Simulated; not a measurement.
# Relaxing random alloy of the zinc-blende GaP-GaAs line, x = 0.5 (64 atoms)

Aim: bring random alloy of the zinc-blende GaP-GaAs line, x = 0.5 (64 atoms) to a nearby minimum of the energy and see what moves.

Calculated with an electronic-structure code; Kohn-Sham DFT, PBE, PAW (set soft_2), plane waves.

## (1) Set-up

The cell holds 64 atoms: 32 Ga, 16 P and 16 As. Cell: a = 11.260 Å, b = 11.260 Å, c = 11.260 Å, α = 90.0°, β = 90.0°, γ = 90.0°. It derives from GaP (zinc-blende GaP-GaAs) and GaAs, repeated 2×2×2. Zinc-blende GaP-GaAs: 64 atoms, 16 of 32 P sites given to As at random, cell and internal coordinates interpolated linearly between the end members (Vegard's rule); not relaxed, displaced by a Gaussian of 0.02 Å. Lattice constants are starting values near those of PBE.

Before any run, some limits are plain. The host structure and its lattice constant were typed by rule, without a check against the phase diagram. Only the Γ point is sampled in the main run, in a cell whose shortest periodic width is 11 Å.

## (2) Single point at the start

The forces at the start show how far the geometry lies from a minimum of this functional.

The input, input.yaml:

```yaml
crystal:
  lattice:
    - [11.26, 0.0, 0.0]
    - [0.0, 11.26, 0.0]
    - [0.0, 0.0, 11.26]
  atoms:
    - { symbol: Ga, position: [0.99926, 0.9999, 0.99621] }
    - { symbol: P, position: [0.12791, 0.12181, 0.1235] }
    - { symbol: Ga, position: [0.00089, 0.24779, 0.24812] }
    - { symbol: P, position: [0.12339, 0.37598, 0.37907] }
    - { symbol: Ga, position: [0.25007, 0.99801, 0.25096] }
    - { symbol: As, position: [0.37394, 0.12497, 0.37709] }
    - { symbol: Ga, position: [0.24867, 0.25002, 0.99844] }
    - { symbol: As, position: [0.37472, 0.37546, 0.12324] }
    - { symbol: Ga, position: [0.9994, 0.99958, 0.49887] }
    - { symbol: As, position: [0.12289, 0.12248, 0.62473] }
    - { symbol: Ga, position: [0.99952, 0.25396, 0.74568] }
    - { symbol: As, position: [0.1252, 0.37566, 0.87741] }
    - { symbol: Ga, position: [0.25089, 0.9985, 0.75] }
    - { symbol: P, position: [0.37596, 0.12444, 0.87637] }
    - { symbol: Ga, position: [0.24668, 0.25307, 0.50261] }
    - { symbol: As, position: [0.3744, 0.37609, 0.62509] }
    - { symbol: Ga, position: [0.99853, 0.50016, 0.00178] }
    - { symbol: P, position: [0.12432, 0.62433, 0.12487] }
    - { symbol: Ga, position: [0.00077, 0.75227, 0.24887] }
    - { symbol: As, position: [0.1259, 0.87538, 0.3717] }
    - { symbol: Ga, position: [0.24926, 0.49976, 0.24993] }
    - { symbol: As, position: [0.37558, 0.62138, 0.37508] }
    - { symbol: Ga, position: [0.2488, 0.74744, 0.00093] }
    - { symbol: As, position: [0.37631, 0.87384, 0.1265] }
    - { symbol: Ga, position: [0.99932, 0.50012, 0.49805] }
    - { symbol: P, position: [0.12781, 0.62028, 0.62484] }
    - { symbol: Ga, position: [0.00123, 0.74639, 0.74966] }
    - { symbol: As, position: [0.12486, 0.87646, 0.87722] }
    - { symbol: Ga, position: [0.24928, 0.49754, 0.75243] }
    - { symbol: P, position: [0.37716, 0.62418, 0.87562] }
    - { symbol: Ga, position: [0.25068, 0.75101, 0.50036] }
    - { symbol: P, position: [0.3775, 0.87191, 0.62685] }
    - { symbol: Ga, position: [0.50068, 0.99961, 0.00208] }
    - { symbol: P, position: [0.62084, 0.12706, 0.12569] }
    - { symbol: Ga, position: [0.49799, 0.25077, 0.24946] }
    - { symbol: P, position: [0.62959, 0.37826, 0.37578] }
    - { symbol: Ga, position: [0.74872, 0.99896, 0.24942] }
    - { symbol: As, position: [0.874, 0.1234, 0.37395] }
    - { symbol: Ga, position: [0.74951, 0.24908, 0.99876] }
    - { symbol: As, position: [0.87335, 0.37953, 0.12238] }
    - { symbol: Ga, position: [0.49819, 0.00077, 0.49943] }
    - { symbol: P, position: [0.62575, 0.12642, 0.62724] }
    - { symbol: Ga, position: [0.50134, 0.24823, 0.75197] }
    - { symbol: P, position: [0.62187, 0.3748, 0.87412] }
    - { symbol: Ga, position: [0.74812, 0.00105, 0.74967] }
    - { symbol: P, position: [0.87681, 0.12237, 0.8765] }
    - { symbol: Ga, position: [0.75088, 0.25022, 0.49748] }
    - { symbol: P, position: [0.87455, 0.37225, 0.6213] }
    - { symbol: Ga, position: [0.50583, 0.50172, 0.00318] }
    - { symbol: P, position: [0.62424, 0.62624, 0.12624] }
    - { symbol: Ga, position: [0.50107, 0.75001, 0.24959] }
    - { symbol: As, position: [0.62132, 0.87608, 0.37575] }
    - { symbol: Ga, position: [0.75199, 0.49951, 0.25309] }
    - { symbol: As, position: [0.87421, 0.62277, 0.37667] }
    - { symbol: Ga, position: [0.74917, 0.74777, 0.00022] }
    - { symbol: As, position: [0.87634, 0.87543, 0.12588] }
    - { symbol: Ga, position: [0.5073, 0.50146, 0.50272] }
    - { symbol: P, position: [0.62147, 0.62565, 0.62637] }
    - { symbol: Ga, position: [0.49935, 0.74844, 0.7507] }
    - { symbol: As, position: [0.62444, 0.87395, 0.87704] }
    - { symbol: Ga, position: [0.75237, 0.50054, 0.74919] }
    - { symbol: As, position: [0.87591, 0.62647, 0.87612] }
    - { symbol: Ga, position: [0.74742, 0.7494, 0.50064] }
    - { symbol: P, position: [0.87611, 0.87671, 0.62635] }
kpoints:
  mp_grid: { grid: [1, 1, 1] }
hamiltonian:
  xc: pbe
scf:
  occupations: { method: fermi_dirac, width: 0.025 }
output:
  forces: true
```

The run is started by

```bash
> dft run input.yaml --threads 4 --pin off --max-ram 8192MiB --backend cpu --events-out ev --progress --plain --runs-dir out
```

Numbers of over 12 decimals in the logs are rounded to 6 here.

Output:

```text
Engine: dft, x86_64-unknown-linux-gnu
Pseudopotentials: kind: paw
Pseudopotential: Ga, paw, valence charge 13, recommended cutoff 420 eV (normal), Ga.paw
Pseudopotential: P, paw, valence charge 5, recommended cutoff 420 eV (normal), P.paw
Pseudopotential: As, paw, valence charge 15, recommended cutoff 420 eV (normal), As.paw
[... 5 lines on functional and potentials left out ...]
Crystal: 64 atoms, lattice volume = 1427.628 Å³
Basis set: ecut = 420 eV, 28017 PW (Γ), exchange–correlation on 160×160×160 points (8 copies of the dense FFT grid, shifted against one another)
Bands: 432, of which v1, the nominal top of the filled ones, is band 368 counted from 1 (367 counted from 0)
Symmetry: 1 space group operations
Space group: P1 (ITA 1), of the structure as read, at distance tolerance 1.1e-4 Å
k-points: 1
[... 7 lines on functional and potentials left out ...]
Initial density: superposition of atomic densities (neutral atoms: chi_scale 0, normalization atom), corrected by the library's trained network
Initial wavefunctions: pseudopotential atomic-orbital guess
Functional: x = pbe(κ = 0.804, μ = 0.219515), c = pbe(β = 0.066725)
SCF iter   1: F=—  HF=-210863.821330 eV  |F-HF|=—  |Δ(HF+E_count)|=         —  Δρ=1.85e-3  dr2=3.43e-2  ethr=1.77e-3  ⟨swp⟩=7.0  Hψ=1589  notcnv=0  defer=12
preconditioner: auto → Resta (q_TF=auto, 2.443 Å⁻¹)  ε∞=3.9  [insulator: Δε(μ)=0.801 eV  Ē_g=13.780 eV  σ=0.025 eV  W_gap=1.00  n_scr=364 (ndim 8)  ℏωp=23.6 eV  f_vac=0.053  D(μ)=0.00/eV (n_scr^D=0)  ε∞_Penn≈3.9]
SCF iter   2: F=—  HF=-210863.770441 eV  |F-HF|=—  |Δ(HF+E_count)|=   5.09e-2  Δρ=7.31e-4  dr2=7.96e-3  ethr=4.65e-6  ⟨swp⟩=3.0  Hψ=923  notcnv=0  defer=52
SCF iter   3: F=—  HF=-210863.771138 eV  |F-HF|=—  |Δ(HF+E_count)|=   6.97e-4  Δρ=4.92e-4  dr2=1.82e-3  ethr=1.08e-6  ⟨swp⟩=2.0  Hψ=746  notcnv=0  defer=46
automatic band count: iteration 3 solves 426 bands in place of 432: the levels show a gap, and the empty bands left out lie too high to hold charge; the band table lists the bands solved (type scf.n_extra_bands for more)
SCF iter   4: F=—  HF=-210863.769804 eV  |F-HF|=—  |Δ(HF+E_count)|=   1.33e-3  Δρ=1.53e-4  dr2=2.68e-4  ethr=2.47e-7  ⟨swp⟩=2.0  Hψ=661  notcnv=0  defer=46
SCF iter   5: F=—  HF=-210863.769892 eV  |F-HF|=—  |Δ(HF+E_count)|=   8.71e-5  Δρ=3.99e-5  dr2=2.28e-5  ethr=3.64e-8  ⟨swp⟩=2.0  Hψ=741  notcnv=0  defer=46
SCF iter   6: F=—  HF=-210863.769079 eV  |F-HF|=—  |Δ(HF+E_count)|=   8.13e-4  Δρ=2.62e-5  dr2=7.14e-6  ethr=3.10e-9  ⟨swp⟩=3.0  Hψ=744  notcnv=0  defer=46
SCF iter   7: F=—  HF=-210863.769082 eV  |F-HF|=—  |Δ(HF+E_count)|=   2.86e-6  Δρ=7.75e-6  dr2=7.29e-7  ethr=9.70e-10  ⟨swp⟩=2.0  Hψ=661  notcnv=0  defer=46
SCF iter   8: F=—  HF=-210863.769083 eV  |F-HF|=—  |Δ(HF+E_count)|=   1.22e-6  Δρ=2.14e-6  dr2=1.16e-7  ethr=9.90e-11  ⟨swp⟩=3.0  Hψ=755  notcnv=0  defer=46
SCF iter   9: F=-210863.769083 eV  HF=-210863.769083 eV  |F-HF|=8.64e-9  |Δ(HF+E_count)|=   1.30e-8  Δρ=8.90e-7  dr2=1.02e-8  ethr=1.36e-11  ⟨swp⟩=4.0  Hψ=1454  notcnv=0
SCF 1 converged in 9 iterations: F = -210863.769083 eV  dr2 = 1.02e-8
  greatest PAW one-centre occupation: 0.999 electrons in one spin orbital (limit 2), on the As atom at site 11 (counted from 0), in its partial waves of l = 2
SCF converged after 9 iterations
Free energy (F): -210863.769083 eV
Harris-Foulkes:  -210863.769083 eV  (|F-HF|=8.64e-9)
Internal energy: -210863.769083 eV  (E = F + TS)
E sigma→0 (E₀):  -210863.769083 eV
Entropy (-TS):   -0.000000 eV (-0.000 meV/atom)
Fermi energy:    7.610090 eV
--- Per-component energies (eV) ---
  E_band       = -6280.552214
  E_kinetic    = 6468.042382
  E_local      = -104253.769600  (includes V_loc(G=0)·N_el)
  E_nonlocal   = 3421.343171
  E_hartree    = 50893.530931
  E_xc         = -4446.062246
  E_vxc        = -4076.409938  (∫ρ·V_xc dr)
  E_paw        = -102150.278446  (= ΣΔE_a)
  E_vpaw       = -9626.809892  (= ΣTr[D̂ρ^β])
  E_aug_tail   = -0.002764  (compensation charges beyond the density's cutoff)
  E_ewald      = -60796.572511
  E_smearing   = -0.000000  (= −TS)
  E_closure    = -0.000000  (closes the sum)
  Σ components = -210863.769083   (vs F -210863.769083, Δ=0.00e0)
--- Forces (eV/Å), atoms counted from 1 ---
  atom   1  Ga     0.04099414     0.67937748     0.48583931
  atom   2  P     -0.23861292     0.20665360     0.02357558
  atom   3  Ga     0.60162384     0.23936361    -0.05111892
  atom   4  P      0.01405475    -0.15097764    -0.60374939
  atom   5  Ga    -0.00951320     0.56537206    -0.52987486
  atom   6  As    -0.21165122     0.31433966    -0.07904312
  atom   7  Ga     0.26175840    -0.86747259     0.16305433
  atom   8  As    -0.01935322     0.06739483     0.04097523
  atom   9  Ga    -0.35525854    -0.48502257     0.27189989
  atom  10  As     0.19306462     0.19799502     0.09103174
  atom  11  Ga    -0.58551093    -0.35679452     0.41510291
  atom  12  As    -0.37717601    -0.06141962    -0.20941986
  atom  13  Ga     0.73774381     0.05461596     0.06373028
  atom  14  P     -0.05611778    -0.07919877    -0.11252732
[...]
atom  63  Ga     0.13003559     0.19579497     0.73663531
  atom  64  P     -0.16117858    -0.32198565    -0.13975436
  max |Σ_I F_I| component: 1.51e-6 eV/Å
```

Run time: 39 s. Hardware: 4 threads of Intel Xeon at 2.50GHz (Skylake/Cascade Lake), shared host; peak memory 2 GiB; 1.8 min of CPU time.

Read from the output:

| Item | Value |
| --- | --- |
| free energy | -210863.7691 eV |
| free energy per atom | -3294.7464 eV/atom |
| SCF cycles | 9 |
| r.m.s. force component | 0.3444 eV/Å |
| longest force | 1.041 eV/Å |
| Fermi energy | 7.61 eV |

The r.m.s. force component of 0.34 eV/Å sets the starting point.

Length of the force by element:

```csv
element,coordination,atoms,mean length of the force (eV/Å),spread,least,most
As,all,16,0.407,0.184,0.0812,0.802
Ga,all,32,0.689,0.178,0.225,1.04
P,all,16,0.430,0.163,0.133,0.691
```

## (3) Cell and atoms relaxed

Cell and atoms are freed together, to release stress as well as forces.

Changes to input.yaml since step 2:

```diff
@@ -15 +15,5 @@
   forces: true
+relax:
+  f_tol: 0.04
+  max_steps: 150
+  cell: {}
```

Output:

```text
[...]
Crystal: 64 atoms, lattice volume = 1427.628 Å³
Basis set: ecut = 420 eV, 28017 PW (Γ), exchange–correlation on 160×160×160 points (8 copies of the dense FFT grid, shifted against one another)
Bands: 442, of which v1, the nominal top of the filled ones, is band 368 counted from 1 (367 counted from 0)
Symmetry: 1 space group operations
[...]
k-points: 1
[...]
SCF iter   1: F=—  HF=-210863.820221 eV  |F-HF|=—  |Δ(HF+E_count)|=         —  Δρ=1.84e-3  dr2=3.46e-2  ethr=1.77e-3  ⟨swp⟩=7.0  Hψ=1791  notcnv=0  defer=13
[...]
SCF iter   9: F=-210863.769083 eV  HF=-210863.769083 eV  |F-HF|=1.75e-10  |Δ(HF+E_count)|=   1.54e-9  Δρ=1.05e-6  dr2=1.21e-8  ethr=1.36e-11  ⟨swp⟩=5.0  Hψ=1473  notcnv=0
SCF 1 converged in 9 iterations: F = -210863.769083 eV  dr2 = 1.21e-8
[...]
relax step   1: F+E_penalty+E_count = -210863.76908284 eV  Δ(F+E_penalty+E_count) = +0.000e0 eV  max|allowed force component| = 1.038e0 eV/Å  Δτ_max = 0.0000 Å  P = +0.175 GPa  Ω = 1427.628 Å³  (9 SCF iters, dr2 threshold 1.00e-7 eV, accepted)
[...]
relax step   2: F+E_penalty+E_count = -210864.71720111 eV  Δ(F+E_penalty+E_count) = -9.481e-1 eV  max|allowed force component| = 2.432e-1 eV/Å  Δτ_max = 0.0948 Å  P = -0.078 GPa  Ω = 1428.446 Å³  energy of the carried Pulay correction = -1.689e-4 eV  (7 SCF iters, dr2 threshold 6.40e-6 eV, accepted)
[...]
relax step   3: F+E_penalty+E_count = -210864.76328653 eV  Δ(F+E_penalty+E_count) = -4.609e-2 eV  max|allowed force component| = 1.915e-2 eV/Å  Δτ_max = 0.0376 Å  P = -0.031 GPa  Ω = 1427.354 Å³  energy of the carried Pulay correction = +5.680e-5 eV  (6 SCF iters, dr2 threshold 3.70e-6 eV, accepted)
[...]
relax step   4: F+E_penalty+E_count = -210864.76448249 eV  Δ(F+E_penalty+E_count) = -1.196e-3 eV  max|allowed force component| = 2.497e-3 eV/Å  Δτ_max = 0.0036 Å  P = -0.005 GPa  Ω = 1426.828 Å³  energy of the carried Pulay correction = +1.656e-4 eV  (6 SCF iters, dr2 threshold 2.61e-8 eV, accepted)
[...]
relax step   5: F+E_penalty+E_count = -210864.76239745 eV  Δ(F+E_penalty+E_count) = +2.085e-3 eV  max|allowed force component| = 2.494e-3 eV/Å  Δτ_max = 0.0000 Å  P = -0.002 GPa  Ω = 1426.828 Å³  stress off target by 2.82e-3 GPa  SCF on the basis re-selected at this cell (its energy is not comparable with the rows above)  (5 SCF iters)
basis re-selected at this cell: Δ(F+E_penalty+E_count) = +2.085e-3 eV, ΔP = +0.003 GPa vs the last step (what re-selecting the basis moved, of the pressure what is left beyond the Pulay correction that the steps carried, after the strain that the cell walked since its last selection, [...]
SCF converged after 5 iterations
Free energy (F): -210864.762397 eV
[...]
Internal energy: -210864.762397 eV  (E = F + TS)
E sigma→0 (E₀):  -210864.762397 eV
Entropy (-TS):   -0.000000 eV (-0.000 meV/atom)
Fermi energy:    7.620012 eV
[...]
--- Forces (eV/Å), atoms counted from 1 ---
  atom   1  Ga     0.00008537    -0.00031059    -0.00041429
  atom   2  P     -0.00198173     0.00109154    -0.00039571
  atom   3  Ga     0.00082615     0.00011040    -0.00058821
  atom   4  P     -0.00041980    -0.00024414     0.00113346
  atom   5  Ga     0.00028130     0.00063032    -0.00076017
  atom   6  As    -0.00133193    -0.00153758    -0.00092546
  atom   7  Ga     0.00064665     0.00097699     0.00022214
  atom   8  As     0.00048079    -0.00026932     0.00187312
  atom   9  Ga     0.00016549    -0.00062059    -0.00045227
  atom  10  As     0.00110981     0.00044411    -0.00024489
  atom  11  Ga     0.00037499    -0.00040749     0.00021780
  atom  12  As     0.00069164    -0.00117554     0.00019798
  atom  13  Ga     0.00053783     0.00080266    -0.00032648
  atom  14  P     -0.00014335     0.00008185     0.00016869
[...]
atom  63  Ga     0.00032335     0.00010486    -0.00126280
  atom  64  P     -0.00030162     0.00046732     0.00062798
  max |Σ_I F_I| component: 2.64e-6 eV/Å
--- Stress (GPa, compression-positive) ---
       -0.002560       0.000064       0.000024
        0.000064      -0.002504       0.000429
        0.000024       0.000429      -0.002213
  P = ⅓ Tr σ = -0.0024 GPa (-0.024 kbar)
--- Relaxed structure (4 steps of the walk, 4 accepted, 1 SCFs on fresh bases) ---
  F+E_penalty+E_count = -210864.76239745 eV   max|allowed force component| = 2.494e-3 eV/Å   (the final SCF, on the basis selected at the relaxed cell)
  cell:  # Å, volume = 1426.8275 Å³
    - [11.259159, 4.223198610410917e-5, 0.000183074]
    - [4.223198610410917e-5, 11.257765, -0.000307921]
    - [0.000183074, -0.000307921, 11.256758]
  atoms:
    - { symbol: Ga, position: [0.999400, 1.006359, 0.998500] }
    - { symbol: P, position: [0.125052, 0.125978, 0.123910] }
    - { symbol: Ga, position: [0.00527814, 0.250378, 0.250624] }
    - { symbol: P, position: [0.123827, 0.375827, 0.375495] }
[...]
- { symbol: P, position: [0.873733, 0.874663, 0.626614] }
```

It took 2.7 min on 4 threads; peak memory 2.1 GiB.

Relaxation path:

```csv
step,energy less that of the first step (eV),largest force component (eV/Å),pressure (GPa),volume (Å³)
1,0.0000,1.0380,0.18,1427.63
2,-0.9481,0.2432,-0.08,1428.45
3,-0.9942,0.0192,-0.03,1427.35
4,-0.9954,0.0025,-0.01,1426.83
5*,-0.9933,0.0025,0.00,1426.83
```

Relaxation steps marked * repeat the geometry before them on a plane-wave basis chosen anew for their cell, so energy and pressure can jump there.

| cell as run | before | after | change |
| --- | --- | --- | --- |
| a (Å) | 11.260 | 11.259 | -0.0 % |
| b (Å) | 11.260 | 11.258 | -0.0 % |
| c (Å) | 11.260 | 11.257 | -0.0 % |
| volume (Å³/atom) | 22.31 | 22.29 | -0.1 % |

The atoms that moved most (Å, as changes of fractional coordinates times the final cell):

```csv
atom,dx,dy,dz,length
Ga11,-0.076,-0.035,0.055,0.100
Ga35,0.098,0.003,0.013,0.099
Ga49,-0.038,-0.003,-0.086,0.095
Ga41,0.018,-0.011,0.090,0.092
Ga29,0.015,0.087,-0.021,0.091
Ga53,-0.086,-0.009,-0.025,0.090
Ga25,0.032,-0.047,0.065,0.086
Ga47,-0.043,0.035,0.064,0.085
```

The relaxation changed the energy by -15.5 meV/atom, and atoms moved by 0.059 Å r.m.s., 0.1 Å at most.

## (4) Local order after relaxation

Bonds before and after, by the cutoffs listed below:

```csv
pair,bonds before,bonds after,mean before (Å),mean after (Å),spread before (Å),spread after (Å)
Ga-As,64,64,2.441,2.473,0.025,0.006
Ga-P,64,64,2.436,2.403,0.031,0.009
```

Density 4.57 g/cm³, 22.29 Å³ an atom.

g(r), total and by pair (bins of 0.2 Å):

```
r (Å)  total  Ga-Ga  Ga-As  Ga-P  As-As   As-P    P-P
 2.30   1.13   0.00   0.00  4.52   0.00   0.00   0.00
 2.50   4.83   0.00  11.60  7.75   0.00   0.00   0.00
 2.70   0.00   0.00   0.00  0.00   0.00   0.00   0.00
 2.90   0.00   0.00   0.00  0.00   0.00   0.00   0.00
 3.10   0.00   0.00   0.00  0.00   0.00   0.00   0.00
 3.30   0.00   0.00   0.00  0.00   0.00   0.00   0.00
 3.50   0.00   0.00   0.00  0.00   0.00   0.00   0.00
 3.70   0.00   0.00   0.00  0.00   0.00   0.00   0.00
 3.90   4.81   7.84   0.00  0.00   7.30  13.50  11.30
 4.10   1.92   5.62   0.00  0.00   3.83   2.19   0.00
 4.30   0.00   0.00   0.00  0.00   0.00   0.00   0.00
 4.50   0.37   0.00   0.74  0.74   0.00   0.00   0.00
 4.70   4.52   0.00   9.09  9.03   0.00   0.00   0.00
 4.90   0.00   0.00   0.00  0.00   0.00   0.00   0.00
 5.10   0.00   0.00   0.00  0.00   0.00   0.00   0.00
 5.30   0.00   0.00   0.00  0.00   0.00   0.00   0.00
 5.50   0.33   0.96   0.00  0.00   0.43   0.29   0.43
 5.70   1.35   2.40   0.00  0.00   3.77   2.23   3.76
 5.90   0.00   0.00   0.00  0.00   0.00   0.00   0.00
 6.10   2.66   0.00   5.29  5.33   0.00   0.00   0.00
 6.30   0.17   0.00   0.37  0.32   0.00   0.00   0.00
 6.50   0.00   0.00   0.00  0.00   0.00   0.00   0.00
 6.70   0.09   0.36   0.00  0.00   0.00   0.00   0.00
 6.90   4.34   8.42   0.00  0.00   9.32   8.57   9.32
 7.10   0.04   0.18   0.00  0.00   0.00   0.00   0.00
 7.30   2.63   0.00   5.21  5.30   0.00   0.00   0.00
 7.50   0.03   0.00   0.08  0.02   0.00   0.00   0.00
 7.70   0.00   0.00   0.00  0.00   0.00   0.00   0.00
```

Bonds by pair of elements; cutoffs follow the first minimum of g(r), held within bounds set by covalent radii, and pairs that aren't listed don't count as bonded:

| pair A-B | cutoff (Å) | bonds | mean length (Å) | spread (Å) | shortest (Å) | B about A | A about B |
| --- | --- | --- | --- | --- | --- | --- | --- |
| Ga-As | 2.88 | 64 | 2.47 | 0.006 | 2.46 | 2 | 4 |
| Ga-P | 2.83 | 64 | 2.40 | 0.009 | 2.38 | 2 | 4 |

How many atoms have how many bonded neighbours:

```
element  mean   4
     As     4  16
     Ga     4  32
      P     4  16
```

Bond angles, per cent of each kind in bins of 5°:

| angle (°) | As-Ga-P | Ga-P-Ga | Ga-As-Ga | As-Ga-As | P-Ga-P |
| --- | --- | --- | --- | --- | --- |
| 105–110 | 67.0 | 64.6 | 69.8 | 100.0 | 7.5 |
| 110–115 | 33.0 | 35.4 | 30.2 | 0.0 | 92.5 |

Bond angles (no mean is given where the spread exceeds 20°):

| angle | count | mean (°) | spread (°) |
| --- | --- | --- | --- |
| As-Ga-P | 112 | 110 | 0.9 |
| Ga-P-Ga | 96 | 110 | 1.1 |
| Ga-As-Ga | 96 | 110 | 1.1 |
| As-Ga-As | 40 | 108 | 0.7 |
| P-Ga-P | 40 | 111 | 0.8 |

Rings of the network by King's shortest-path rule, up to 12 atoms, one path for each pair of neighbours; H, halogens, alkali and alkaline-earth atoms are left out, and the last column divides by all other atoms, bonded or not:

```csv
ring size (atoms),rings,per network atom
6,127,1.98
```

For some of the pairs, g(r) has its first main peak near 3.98 Å (Ga-Ga), 2.48 Å (Ga-As), 2.41 Å (Ga-P), 3.99 Å (As-As), 3.98 Å (As-P) and 3.96 Å (P-P). Counting bonds as in the table, all As atoms have 4, all Ga atoms have 4 and all P atoms have 4 bonded neighbours. The As-Ga-P angle averages 110° with a spread of 0.9°. All rings counted have 6 atoms.

[end of part 1 of 3]

[Logs are printed without paths, hosts, clocks, repeated set-up lines and the standing remarks that a program may print on its own settings, such as how far it seeks lower states.]

[Hosts, paths, dates, database ids (printed as entryN), source tags and the programs' standing remarks are cut or masked in the printed files.]
